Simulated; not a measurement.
# Sb on Ag(100), ontop start, 2x2 cell: work function, bands and core levels, part 3 of 3

Aim: how the adsorbate changes the work function, the valence spectrum and the core levels in Sb on Ag(100), ontop start, 2x2 cell. Spin–orbit coupling is left out of the bands throughout.

DFT, PBE, plane-wave PAW, scalar-relativistic; PAW set soft_1 (the session's first sound run).

So far. Step 2 (The clean face): At the Fermi level the DOS is 1.37 states/eV a cell. Step 4 (Layer-resolved bands, DOS and potential): The largest force component on a free atom is 0.012 eV/Å, so the atoms are at rest for these settings too. At the Fermi level the DOS is 6.70 states/eV a cell.

**9. Other settings**

This step: DFT, PBE, plane-wave PAW, scalar-relativistic; changed: scf.occupations.method = "tetrahedron_uncorrected", scf.eigensolver.kind = "davidson", basis.precision = "f64".

System of this step: Ag20Sb. The cell holds 21 atoms: 1 Sb and 20 Ag. Its edges and angles: a = 5.869 Å, b = 5.869 Å, c = 25.850 Å, α = 90.0°, β = 90.0°, γ = 90.0°. It derives from Ag. How the cell was made: adsorbate; added: Sb; site: ontop; coverage 0.25 monolayer; cell: 2x2; on one face. Regions: ad, 1 atom (1 Sb); L1, 4 atoms (4 Ag); L2, 4 atoms (4 Ag); L3, 4 atoms (4 Ag); rest, 8 atoms (8 Ag). Vacuum lies along c.

Some settings are changed to see whether the read-outs move.

input.yaml reads:

```yaml
crystal:
  lattice:
    - [5.8689862838, 0.0, 0.0]
    - [0.0, 5.8689862838, 0.0]
    - [0.0, 0.0, 25.85]
  atoms:
    - { symbol: Sb, position: [0.2509028134, 0.0, 0.6883109222] }
    - { symbol: Ag, position: [-0.0149409109, 0.0, 0.6068297681] }
    - { symbol: Ag, position: [0.5144827575, 0.0, 0.6065592266] }
    - { symbol: Ag, position: [0.0027756862, 0.5, 0.6147991539] }
    - { symbol: Ag, position: [0.4966800833, 0.5, 0.61476658] }
    - { symbol: Ag, position: [0.2499776839, 0.2537126789, 0.5307514214] }
    - { symbol: Ag, position: [0.7503261653, 0.2563708152, 0.5302732825] }
    - { symbol: Ag, position: [0.2499776839, 0.7462873211, 0.5307514214] }
    - { symbol: Ag, position: [0.7503261653, 0.7436291848, 0.5302732825] }
    - { symbol: Ag, position: [0.0, 0.0, 0.450676983] }
    - { symbol: Ag, position: [0.5, 0.0, 0.450676983] }
    - { symbol: Ag, position: [0.0, 0.5, 0.450676983] }
    - { symbol: Ag, position: [0.5, 0.5, 0.450676983] }
    - { symbol: Ag, position: [0.25, 0.25, 0.37040619] }
    - { symbol: Ag, position: [0.75, 0.25, 0.37040619] }
    - { symbol: Ag, position: [0.25, 0.75, 0.37040619] }
    - { symbol: Ag, position: [0.75, 0.75, 0.37040619] }
    - { symbol: Ag, position: [0.0, 0.0, 0.290135397] }
    - { symbol: Ag, position: [0.5, 0.0, 0.290135397] }
    - { symbol: Ag, position: [0.0, 0.5, 0.290135397] }
    - { symbol: Ag, position: [0.5, 0.5, 0.290135397] }
kpoints:
  mp_grid: { grid: [6, 6, 1] }
scf:
  occupations: { method: tetrahedron_uncorrected }
  n_extra_bands: 25
  eigensolver: { kind: davidson }
hamiltonian:
  xc: pbe
  pseudopotentials: { kind: paw, paw: { folder: soft_1 } }
output:
  forces: true
  write_potential: true
  volumetric_format: []
  dos:
    projected:
      site_lists:
        adsorbate: [0]
        layer_1: [1, 2, 3, 4]
        layer_2: [5, 6, 7, 8]
        layer_3: [9, 10, 11, 12]
        other_layers: [13, 14, 15, 16, 17, 18, 19, 20]
    de: 0.05
    e_range: [-30, 12]
    method: { smearing: { sigma: 0.15, scheme: gaussian } }
efield:
  axis: 3
  dipole_correction: true
basis:
  precision: f64
```

On the command line:

```bash
$ dft run input.yaml --threads 8 --pin off --max-ram 40960MiB --backend cuda --events-out ev --progress --plain --runs-dir out
```

Elapsed: 6.2 s, on 1 × NVIDIA GB200 with 8 threads of Arm Neoverse V2, shared host; peak memory 1.9 GiB; 27 s of CPU time.

Numbers from this step:

| Quantity | Value |
| --- | --- |
| free energy | -158292.6925 eV |
| Fermi energy | 4.323 eV |
| share of occupied states in no projected shell | 0.0096 of the occupied states in the window |
| DOS at the Fermi level | 6.543 states/eV/cell |
| work function, upper face | 4.657 eV |
| work function, lower face | 4.237 eV |

Simulated valence spectra by photon energy, shown to 13 eV, since a deeper line would dwarf them at some energies; the 100 % can be that line's tail at the edge; this run's widths, added to any smearing of the DOS itself: Gaussian 0.15 eV, Lorentzian 0.05 eV. Intensity against binding energy, zero at the Fermi level; values in % of the maximum within 13 eV:

| binding energy (eV) | 21.2 eV | 60 eV | 1486.7 eV | 5414.7 eV | 5950 eV |
| --- | --- | --- | --- | --- | --- |
| -1.0 | 0.131 | 0.104 | 0.110 | 0.136 | 0.141 |
| -0.5 | 0.226 | 0.150 | 0.164 | 0.226 | 0.237 |
| 0.0 | 4.58 | 1.66 | 1.98 | 4.15 | 4.50 |
| 0.5 | 9.90 | 3.83 | 4.58 | 9.42 | 10.2 |
| 1.0 | 7.59 | 3.05 | 3.79 | 7.57 | 8.20 |
| 1.5 | 6.48 | 3.47 | 4.60 | 8.56 | 9.25 |
| 2.0 | 4.67 | 3.09 | 4.18 | 6.43 | 6.82 |
| 2.5 | 8.71 | 7.55 | 8.82 | 10.7 | 11.0 |
| 3.0 | 80.6 | 68.0 | 88.3 | 91.3 | 91.4 |
| 3.5 | 98.4 | 97.6 | 98.9 | 98.8 | 98.8 |
| 4.0 | 92.0 | 91.9 | 92.2 | 92.6 | 92.7 |
| 4.5 | 91.4 | 84.8 | 95.1 | 96.0 | 96.0 |
| 5.0 | 64.8 | 60.3 | 67.9 | 69.8 | 70.1 |
| 5.5 | 61.8 | 50.8 | 68.6 | 73.9 | 74.6 |
| 6.0 | 15.3 | 10.7 | 18.5 | 22.3 | 22.9 |
| 6.5 | 0.976 | 0.870 | 1.33 | 2.64 | 2.88 |
| 7.0 | 0.423 | 0.407 | 0.622 | 1.40 | 1.55 |
| 7.5 | 0.251 | 0.247 | 0.280 | 0.336 | 0.346 |
| 8.0 | 0.183 | 0.203 | 0.217 | 0.291 | 0.304 |
| 8.5 | 0.308 | 0.702 | 0.695 | 1.76 | 1.96 |
| 9.0 | 1.38 | 4.15 | 4.06 | 11.6 | 12.9 |
| 9.5 | 0.100 | 0.152 | 0.145 | 0.258 | 0.279 |
| 10.0 | 0.0724 | 0.0986 | 0.0884 | 0.123 | 0.129 |
| 10.5 | 0.0589 | 0.0814 | 0.0685 | 0.0862 | 0.0893 |
| 11.0 | 0.0495 | 0.0720 | 0.0566 | 0.0676 | 0.0696 |
| 11.5 | - | 0.0660 | 0.0483 | 0.0558 | 0.0572 |
| 12.0 | - | 0.0619 | 0.0420 | 0.0475 | 0.0485 |
| 12.5 | - | 0.0592 | 0.0370 | 0.0412 | 0.0420 |

Spectra as before, but with a recipe of its own (widths, and in some runs the light), which changes peak heights and what is resolved: Gaussian 0.15 eV, Lorentzian 0.05 eV plus 0 times the binding energy, linear light, analyser at 54.7°, emission 75° from the normal, Fermi edge at 20 K; some photon energies differ too.

The two runs compared:

| quantity | this run | base run | difference |
| --- | --- | --- | --- |
| work function, upper face (eV) | 4.6573 | 4.6825 | -0.0252 |
| work function, lower face (eV) | 4.2366 | 4.2459 | -0.00930 |
| DOS at the Fermi level (states/eV/cell) | 6.5433 | 6.6989 | -0.156 |

The work function move by 0.03 eV at most against the base run, so this change doesn't matter for them.

**10. Outcome**

| Item | Value |
| --- | --- |
| work function | 4.68 eV (other face 4.25 eV) |
| change from the clean face | +0.48 eV |
| Ag 4d centre of the filled part above −10 eV, from the plotted curve, layer 1 | -4.08 eV |
| Ag 4d centre of the filled part above −10 eV, from the plotted curve, layer 3 | -4.23 eV |
| Ag core shifts among the listed atoms, from the last listed one | -0.12 to +0.00 eV |

**Reading.** The Fermi level of Sb on Ag(100), ontop start, 2x2 cell lies 4.68 eV (other face 4.25 eV) below the vacuum, a change of +0.48 eV from the clean face. Only the strongest levels a point were stored, too few to count surface states. The group slid 1.5 Å sideways from its starting site. After relaxation Sb1 stands 2.01 Å above the top layer, bonded to 2 Ag atoms at 2.62 Å. The bare lower face differs from the lower face of the clean 1×1 slab by 0.03 eV, a measure of the error from mesh and slab. Core shifts by the Z+1 route: Ag -0.12 to +0.00 eV. At 21.2 eV the valence spectrum has its highest listed peak within 10.8 eV at 3.5 eV (Ag 4d). At 1486.7 eV the valence spectrum has its highest listed peak within 13 eV at 3.5 eV (Ag 4d). The shell named is the one with most of the intensity, cross sections included, not always the one with most states there. In the main run, from 1486.7 eV towards hard X-rays the Ag 5s share grows by 8 points, as its cross section falls more slowly with photon energy than those of the shells it gains on. Semilocal functionals put filled localised shells such as Sb 4d too near the top of the filled states. Spin–orbit coupling is left out, which matters for the heavy atoms here. The slab's own atoms span 8.4 Å, so bulk bands appear as a few quantum-well levels, and states of the two faces can mix.

[Logs are printed without paths, hosts, clocks, repeated set-up lines and the standing remarks that a program may print on its own settings, such as how far it seeks lower states.]

[Hosts, paths, dates, database ids (printed as entryN), source tags and the programs' standing remarks are cut or masked in the printed files.]

[Maps of the electrostatic potential energy from the program leave out the sawtooth potential of an applied field or a dipole correction, so their vacuum need not be flat; work functions include it.]
